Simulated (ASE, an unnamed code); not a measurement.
**Convergence of a linear-scaling basis for wurtzite SiC, size series (1024 atoms)**

Aim: test how closely localised support functions follow the reference on wurtzite SiC, size series (1024 atoms), and at what cost. A setting counts as converged where the r.m.s. difference of forces stays under 1 % of the r.m.s. force.

Main program and level: unnamed code; Kohn-Sham DFT, PBE, PAW (set soft_2), plane waves.

## Step 1: The structure

The cell holds 1024 atoms: 512 Si and 512 C. Cell: a = 24.608 Å, b = 24.608 Å, c = 20.192 Å, α = 90.0°, β = 90.0°, γ = 120.0°. It derives from SiC (wurtzite), repeated 8×8×4. Wurtzite SiC (a = 3.076 Å, c = 5.048 Å), 8 x 8 x 4 conventional cells; every coordinate displaced by a Gaussian of 0.08 Å.

Limits known from the start: The Brillouin zone is sampled at Γ only, in a cell whose shortest periodic width is 20 Å.

## Step 2: Plane-wave single point

The first run fixes the reference, at a cutoff of 420 eV.

File input.yaml:

```yaml
crystal:
  lattice:
    - [24.608, 0.0, 0.0]
    - [-12.304, 21.31115, 0.0]
    - [0.0, 0.0, 20.192]
  atoms:
    - { symbol: Si, position: [0.0045, 0.00157, 0.00102] }
    - { symbol: C, position: [0.03936, 0.08556, 0.03244] }
    - { symbol: Si, position: [0.04096, 0.0854, 0.12701] }
    - { symbol: C, position: [0.00251, 0.00342, 0.15378] }
    - { symbol: Si, position: [0.0005, 0.00216, 0.24617] }
    - { symbol: C, position: [0.04575, 0.08595, 0.28014] }
    - { symbol: Si, position: [0.0481, 0.09296, 0.37577] }
    - { symbol: C, position: [0.00084, 0.00178, 0.40713] }
    - { symbol: Si, position: [0.00671, 0.00168, 0.50515] }
    - { symbol: C, position: [0.04639, 0.07888, 0.53231] }
    - { symbol: Si, position: [0.04136, 0.08021, 0.62669] }
    - { symbol: C, position: [0.00046, 0.99902, 0.65908] }
    - { symbol: Si, position: [0.00122, 0.00576, 0.75316] }
    - { symbol: C, position: [0.03782, 0.08392, 0.77901] }
    - { symbol: Si, position: [0.03592, 0.08102, 0.87992] }
    - { symbol: C, position: [0.00283, 0.00531, 0.91066] }
    - { symbol: Si, position: [0.99775, 0.13072, 4.0e-05] }
    - { symbol: C, position: [0.02861, 0.20047, 0.03116] }
    - { symbol: Si, position: [0.03952, 0.20782, 0.13379] }
    - { symbol: C, position: [0.99801, 0.12577, 0.15358] }
    - { symbol: Si, position: [0.00537, 0.13163, 0.24691] }
    - { symbol: C, position: [0.0386, 0.19852, 0.28667] }
    - { symbol: Si, position: [0.03702, 0.2078, 0.36877] }
    - { symbol: C, position: [0.99594, 0.12701, 0.40979] }
    - { symbol: Si, position: [0.00055, 0.12663, 0.49461] }
    - { symbol: C, position: [0.04835, 0.20481, 0.5305] }
    - { symbol: Si, position: [0.03338, 0.20381, 0.62961] }
    - { symbol: C, position: [0.00134, 0.1308, 0.66106] }
    - { symbol: Si, position: [0.99141, 0.12106, 0.75058] }
    - { symbol: C, position: [0.0455, 0.21384, 0.78755] }
    - { symbol: Si, position: [0.04776, 0.21676, 0.88246] }
    - { symbol: C, position: [0.00587, 0.12725, 0.90825] }
    [... 986 atom lines left out ...]
    - { symbol: Si, position: [0.92011, 0.95494, 0.62072] }
    - { symbol: C, position: [0.8751, 0.87524, 0.65979] }
    - { symbol: Si, position: [0.87487, 0.87097, 0.75781] }
    - { symbol: C, position: [0.91677, 0.95992, 0.78012] }
    - { symbol: Si, position: [0.91242, 0.94939, 0.87499] }
    - { symbol: C, position: [0.879, 0.88404, 0.90248] }
kpoints:
  mp_grid: { grid: [1, 1, 1] }
hamiltonian:
  xc: pbe
scf:
  occupations: { method: fixed }
output:
  forces: true
  stress: true
  populations: true
  dos:
    method: { smearing: { sigma: 0.08 } }
    de: 0.1
    projected: { site_lists: { C: [C], Si: [Si] } }
  eigenvalues: true
```

On the command line:

```sh
> dft run input.yaml --threads 32 --pin off --max-ram 143360MiB --backend cuda --events-out ev --progress --plain --runs-dir out
```

Numbers of over 12 decimals in the logs are rounded to 6 here.

What it wrote:

```text
Engine: dft, aarch64-unknown-linux-gnu
Pseudopotentials: kind: paw
Pseudopotential: Si, paw, valence charge 4, recommended cutoff 420 eV (normal), Si.paw
Pseudopotential: C, paw, valence charge 4, recommended cutoff 420 eV (normal), C.paw
[... 5 lines on functional and potentials left out ...]
device memory: the entry about to start is reckoned to put 78.4 GiB on a device that reports 182.5 GiB free
GPU FFT provider: cuFFT
GPU libraries: cuBLAS 13.8.1, cuFFT 12.4.0, cuSOLVER 12.3.2
GPU matrix products: emulated (plane waves: as basis.precision tells), large ones in fixed point in workspaces of 1.00 GiB
Crystal: 1024 atoms, lattice volume = 10589.185 Å³
Basis set: ecut = 420 eV, 206785 PW (Γ), exchange–correlation on 360×360×270 points (8 copies of the dense FFT grid, shifted against one another)
Bands: 3072, of which v1, the nominal top of the filled ones, is band 2048 counted from 1 (2047 counted from 0)
Symmetry: 1 space group operations
Space group: P1 (ITA 1), of the structure as read, at distance tolerance 2.2e-4 Å
k-points: 1
[... 5 lines on functional and potentials left out ...]
Initial density: superposition of atomic densities (neutral atoms: chi_scale 0, normalization atom), corrected by the library's trained network
Initial wavefunctions: pseudopotential atomic-orbital guess
GPU buffer pool allocated for 4374000 grid points (all kernels)
GPU transforms: local potential and band sums: pruned to the plane-wave sphere, on 180×180×135
GPU projectors: on the FFT box's points about the atoms, with room for 7373824 of them (16 bands a pass); a geometry past the room, sums that fail their trial, or a want of GPU memory keeps the tables, and a block in half precision can take them where they are the faster
Functional: x = pbe(κ = 0.804, μ = 0.219515), c = pbe(β = 0.066725)
SCF iter   1: F=—  HF=-453974.241511 eV  |F-HF|=—  |Δ(HF+E_count)|=         —  Δρ=3.19e-3  dr2=3.12e0  ethr=1.77e-3  ⟨swp⟩=5.0  Hψ=11295  notcnv=0  defer=1020
preconditioner: auto → Resta (q_TF=auto, 2.329 Å⁻¹)  ε∞=4.9  [insulator: Δε(μ)=1.610 eV  Ē_g=11.736 eV  n_scr=2288 (ndim 8)  ℏωp=23.1 eV  f_vac=0.000  ε∞_Penn≈4.9]
SCF iter   2: F=—  HF=-453973.792257 eV  |F-HF|=—  |Δ(HF+E_count)|=   4.49e-1  Δρ=1.64e-3  dr2=3.91e-1  ethr=7.63e-5  ⟨swp⟩=3.0  Hψ=4642  notcnv=0  defer=1020
SCF iter   3: F=—  HF=-453973.755161 eV  |F-HF|=—  |Δ(HF+E_count)|=   3.71e-2  Δρ=5.62e-4  dr2=2.95e-2  ethr=9.54e-6  ⟨swp⟩=4.0  Hψ=4106  notcnv=0  defer=1022
SCF iter   4: F=—  HF=-453973.767911 eV  |F-HF|=—  |Δ(HF+E_count)|=   1.27e-2  Δρ=1.58e-4  dr2=2.83e-3  ethr=7.20e-7  ⟨swp⟩=2.0  Hψ=3592  notcnv=0  defer=1022
SCF iter   5: F=—  HF=-453973.767919 eV  |F-HF|=—  |Δ(HF+E_count)|=   7.94e-6  Δρ=3.89e-5  dr2=1.27e-4  ethr=6.90e-8  ⟨swp⟩=2.0  Hψ=4101  notcnv=0  defer=1022
SCF iter   6: F=—  HF=-453973.758211 eV  |F-HF|=—  |Δ(HF+E_count)|=   9.71e-3  Δρ=1.37e-5  dr2=2.81e-5  ethr=3.10e-9  ⟨swp⟩=2.0  Hψ=4629  notcnv=0  defer=1020
SCF iter   7: F=—  HF=-453973.757277 eV  |F-HF|=—  |Δ(HF+E_count)|=   9.34e-4  Δρ=6.50e-6  dr2=3.21e-6  ethr=6.87e-10  ⟨swp⟩=2.0  Hψ=4102  notcnv=0  defer=1020
SCF iter   8: F=—  HF=-453973.757278 eV  |F-HF|=—  |Δ(HF+E_count)|=   8.25e-7  Δρ=1.66e-6  dr2=2.56e-7  ethr=7.84e-11  ⟨swp⟩=2.0  Hψ=3611  notcnv=0  defer=1020
SCF iter   9: F=-453973.757278 eV  HF=-453973.757278 eV  |F-HF|=4.75e-8  |Δ(HF+E_count)|=   8.60e-8  Δρ=6.51e-7  dr2=6.56e-8  ethr=2.44e-12  ⟨swp⟩=15.0  Hψ=19263  notcnv=0
SCF 1 converged in 9 iterations: F = -453973.757278 eV  dr2 = 6.56e-8
  greatest PAW one-centre occupation: 0.701 electrons in one spin orbital (limit 2), on the C atom at site 237 (counted from 0), in its partial waves of l = 0
SCF converged after 9 iterations
Free energy (F): -453973.757278 eV
Harris-Foulkes:  -453973.757278 eV  (|F-HF|=4.75e-8)
Internal energy: -453973.757278 eV  (E = F + TS)
E sigma→0 (E₀):  -453973.757278 eV
Fermi energy:    10.232815 eV
--- Per-component energies (eV) ---
  E_band       = 14594.673508
  E_kinetic    = 69809.406045
  E_local      = -55528.645461  (includes V_loc(G=0)·N_el)
  E_nonlocal   = 26777.756234
  E_hartree    = 17189.423959
  E_xc         = -54109.625895
  E_vxc        = -56107.293980  (∫ρ·V_xc dr)
  E_paw        = -313410.177233  (= ΣΔE_a)
  E_vpaw       = -4735.403237  (= ΣTr[D̂ρ^β])
  E_aug_tail   = 0.007036  (compensation charges beyond the density's cutoff)
  E_ewald      = -144701.901962
  E_smearing   = -0.000000  (= −TS)
  E_closure    = -0.000000  (closes the sum)
  Σ components = -453973.757278   (vs F -453973.757278, Δ=0.00e0)
--- Forces (eV/Å), atoms counted from 1 ---
[... 1024 lines of forces left out ...]
  max |Σ_I F_I| component: 9.55e-5 eV/Å
--- Stress (GPa, compression-positive) ---
        8.867809      -0.441255      -0.088250
       -0.441255       9.820049       0.016792
       -0.088250       0.016792       9.053826
  P = ⅓ Tr σ = 9.2472 GPa (92.472 kbar)
--- Band table (eV) ---
[... left out ...]
--- Löwdin populations: 1024 sites ---
  site symbol       q [e]
[... 1024 lines, one an atom, left out ...]
  spilling = 0.010452 (of n_electrons = 4096.000000)
```

Elapsed: 20 s, on 1 × NVIDIA GB200 with 32 threads of Arm Neoverse V2, shared host; peak memory 8.7 GiB.

That memory is the host's; the program planned up to 78.4 GiB on the GPU. Forces of this run were stored rounded, and per-atom blocks of the log weren't kept.

Numbers from this run:

* free energy: -453973.7573 eV
* free energy per atom: -443.3337 eV/atom
* SCF cycles: 9
* pressure: 9.247 GPa
* r.m.s. force component: 2.564 eV/Å
* longest force: 23.89 eV/Å
* Fermi energy: 10.23 eV
* gap (highest filled to lowest empty level): 1.349 eV
* spilling of the projection: 0.01045

The r.m.s. force component of 2.6 eV/Å sets the scale for the differences below.

## Step 3: Support functions medium

The cell is solved in localised support functions. The level medium gives here a grid of 108×108×90 points and a radius of 3.44 Å.

This step: Kohn-Sham DFT, PBE, PAW (set soft_2), localised support functions (medium) (unnamed code).

input.yaml, the sections that differ from step 2:

```yaml
scf:
  occupations: { method: fixed }
  eigensolver: { kind: { support_functions: { accuracy: medium } } }
  max_iter: 150
output:
  forces: true
  eigenvalues: true
# crystal, kpoints, hamiltonian: as in step 2
```

What it wrote:

```text
Warning: scf.eigensolver.kind.support_functions: disabling space-group detection — the functions' gradient is summed over unrotated k-points, so no spatial operation reduces the k-mesh or symmetrises the density; time reversal is kept, so that k and −k are solved as one point where they differ and the mesh holds both, and exact exchange and, on two spinor components, a DFT+U term hold to it where the run has them: [...]
settings of this run that can trade accuracy for cost: scf.eigensolver.kind.support_functions [...]
[...]
GPU FFT provider: cuFFT
GPU libraries: cuBLAS 13.8.1, cuFFT 12.4.0, cuSOLVER 12.3.2
[...]
Crystal: 1024 atoms, lattice volume = 10589.185 Å³
Basis set: ecut = 420 eV, 206785 PW (Γ), exchange–correlation on 360×360×270 points (8 copies of the dense FFT grid, shifted against one another)
Bands: 2458, of which v1, the nominal top of the filled ones, is band 2048 counted from 1 (2047 counted from 0)
Symmetry: 1 space group operations
k-points: 1
[...]
GPU buffer pool allocated for 4374000 grid points (all kernels)
Eigensolver: Support functions (medium, 108×108×90 points, laid for a spacing of at most 0.228497 Å, radius 3.440981 Å, 2 species' potentials softened for the grid, 2 wholly corrected for its errors in the mean over positions, 2 with the egg-box correction, energy correction by stochastic trace)
[...]
SCF iter   1: F=—  HF=-454401.773467 eV  |F-HF|=—  |Δ(HF+E_count)|=         —  Δρ=1.44e-1  dr2=2.75e3  ethr=1.00e-1
[...]
SCF iter  10: F=-453975.182914 eV  HF=-453975.182914 eV  |F-HF|=1.65e-7  |Δ(HF+E_count)|=   2.90e-2  Δρ=3.35e-6  dr2=1.24e-6  ethr=2.64e-10
SCF 1 converged in 10 iterations: F = -453975.557512 eV  dr2 = 1.24e-6
[...]
SCF converged after 10 iterations
Stability not checked: this state was not tested for a lower state beside it, because the mixer in use, unlike msr1, does not test its closes by its own steps (another_mixer; see scf.mixing.algorithm and scf.lower_state_search)
Free energy (F): -453975.557512 eV
[...]
Internal energy: -453975.557512 eV  (E = F + TS)
E sigma→0 (E₀):  -453975.557512 eV
Fermi energy:    10.232862 eV
[...]
--- Forces (eV/Å), atoms counted from 1 ---
[... 1024 lines of forces left out ...]
  max |Σ_I F_I| component: 7.69e-2 eV/Å
--- Band table (eV) ---
[... left out ...]
```

Elapsed: 11 s, on 1 × NVIDIA GB200 with 32 threads; peak memory 3 GiB; 31 s of CPU time.

That memory is the host's; the program planned up to 16.2 GiB on the GPU.

The program notes that the band table was not solved further than the SCF left it and it switched symmetry off.

Keys that differ from the reference: support_functions.accuracy = "medium" and scf.max_iter = 150.

Forces differ from the reference by 0.58 meV/Å r.m.s., 0.022 % of their size, well within a tolerance of 1 %; the energy by -1.8 meV/atom.

## Step 4: Truncated density matrix

Cutting the density matrix at a range is meant to remove the step that grows fastest with size; it needs a cell with a gap.

This step: Kohn-Sham DFT, PBE, PAW (set soft_2), localised support functions (medium), truncated density matrix (unnamed code).

input.yaml, the sections that differ from step 3:

```yaml
scf:
  occupations: { method: fixed }
  eigensolver:
    kind:
      support_functions: { accuracy: medium, density_matrix: { truncated: {} } }
  max_iter: 150
output:
  forces: true
# crystal, kpoints, hamiltonian: as in step 3
```

What it wrote:

```text
[...]
GPU FFT provider: cuFFT
GPU libraries: cuBLAS 13.8.1, cuFFT 12.4.0, cuSOLVER 12.3.2
[...]
Crystal: 1024 atoms, lattice volume = 10589.185 Å³
Basis set: ecut = 420 eV, 206785 PW (Γ), exchange–correlation on 360×360×270 points (8 copies of the dense FFT grid, shifted against one another)
Bands: 2112, of which v1, the nominal top of the filled ones, is band 2048 counted from 1 (2047 counted from 0)
Symmetry: 1 space group operations
k-points: 1
[...]
GPU buffer pool allocated for 4374000 grid points (all kernels)
[...]
SCF iter   1: F=—  HF=-454403.567953 eV  |F-HF|=—  |Δ(HF+E_count)|=         —  Δρ=1.44e-1  dr2=2.75e3  ethr=1.00e-1
[...]
SCF iter  10: F=-453975.240163 eV  HF=-453975.240165 eV  |F-HF|=1.48e-6  |Δ(HF+E_count)|=   2.69e-2  Δρ=6.27e-6  dr2=4.35e-6  ethr=6.48e-10
WARN: states of the grid below an occupied one that the support functions miss were sought only among those that the levels near the highest filled one couple to: one that couples little to each, as a local one in a large cell, is not found (with such a state the run ended in a higher one, [...]
SCF 1 converged in 10 iterations: F = -453975.556620 eV  dr2 = 4.35e-6
[...]
SCF converged after 10 iterations
[...]
Free energy (F): -453975.556620 eV
[...]
Internal energy: -453975.556620 eV  (E = F + TS)
E sigma→0 (E₀):  -453975.556620 eV
Fermi energy:    10.232884 eV
[...]
--- Forces (eV/Å), atoms counted from 1 ---
[... 1024 lines of forces left out ...]
  max |Σ_I F_I| component: 5.28e-2 eV/Å
```

Wall time 9.6 s (1 × NVIDIA GB200 with 32 threads); peak memory 2.6 GiB.

That memory is the host's; the program planned up to 19.3 GiB on the GPU.

The program notes that the search for missed states was only partial.

Keys that differ from the reference: support_functions.accuracy = "medium", support_functions.density_matrix.truncated = {} and scf.max_iter = 150.

Forces differ from the reference by 0.59 meV/Å r.m.s., 0.023 % of their size, well within a tolerance of 1 %; the energy by -1.8 meV/atom.

## Step 5: The ladder side by side

Each row is set against the plane-wave reference (Kohn-Sham DFT, PBE, PAW (set soft_2), plane waves; r.m.s. force component 2.56 eV/Å). Energies are set beside the reference only for runs with its functional, potentials and electron count. Times are for 1 × NVIDIA GB200 with 32 threads of Arm Neoverse V2, shared host. The reference's time includes the DOS and the stress, which some other runs skip.

| run | Δ force, r.m.s. (meV/Å) | share of r.m.s. force (%) | Δ energy (meV/atom) | Δ gap (eV) | cycles | time | host memory (GiB) | planned on the GPU (GiB) |
| --- | --- | --- | --- | --- | --- | --- | --- | --- |
| reference | - | - | - | - | 9 | 20 s | 8.7 | 78 |
| support functions medium | 0.576 | 0.0225 | -1.76 | -4.0e-4 | 10 | 11 s | 3.0 | 16 |
| truncated density matrix | 0.59 | 0.023 | -1.76 | - | 10 | 9.6 s | 2.6 | 19 |

## Step 6: What the reference run shows

With the settings judged, the reference run is read for its physics.

Length of the force by element:

| element | coordination | atoms | mean length of the force (eV/Å) | spread | least | most |
| --- | --- | --- | --- | --- | --- | --- |
| C | all | 512 | 3.73 | 2.24 | 0.412 | 20.3 |
| Si | all | 512 | 3.91 | 2.28 | 0.337 | 23.9 |

Löwdin charges by element (they lack the spilled electrons, 0.042 e an atom on average):

| element | coordination | atoms | mean charge (e) | spread | least | most |
| --- | --- | --- | --- | --- | --- | --- |
| C | all | 512 | -0.994 | 0.0363 | -1.17 | -0.909 |
| Si | all | 512 | 1.08 | 0.0414 | 0.920 | 1.18 |

(Part 1 of 2 ends here.)

[Logs are printed without paths, hosts, clocks, repeated set-up lines and the standing remarks that a program may print on its own settings, such as how far it seeks lower states.]

[Hosts, paths, dates, database ids (printed as entryN), source tags and the programs' standing remarks are cut or masked in the printed files.]
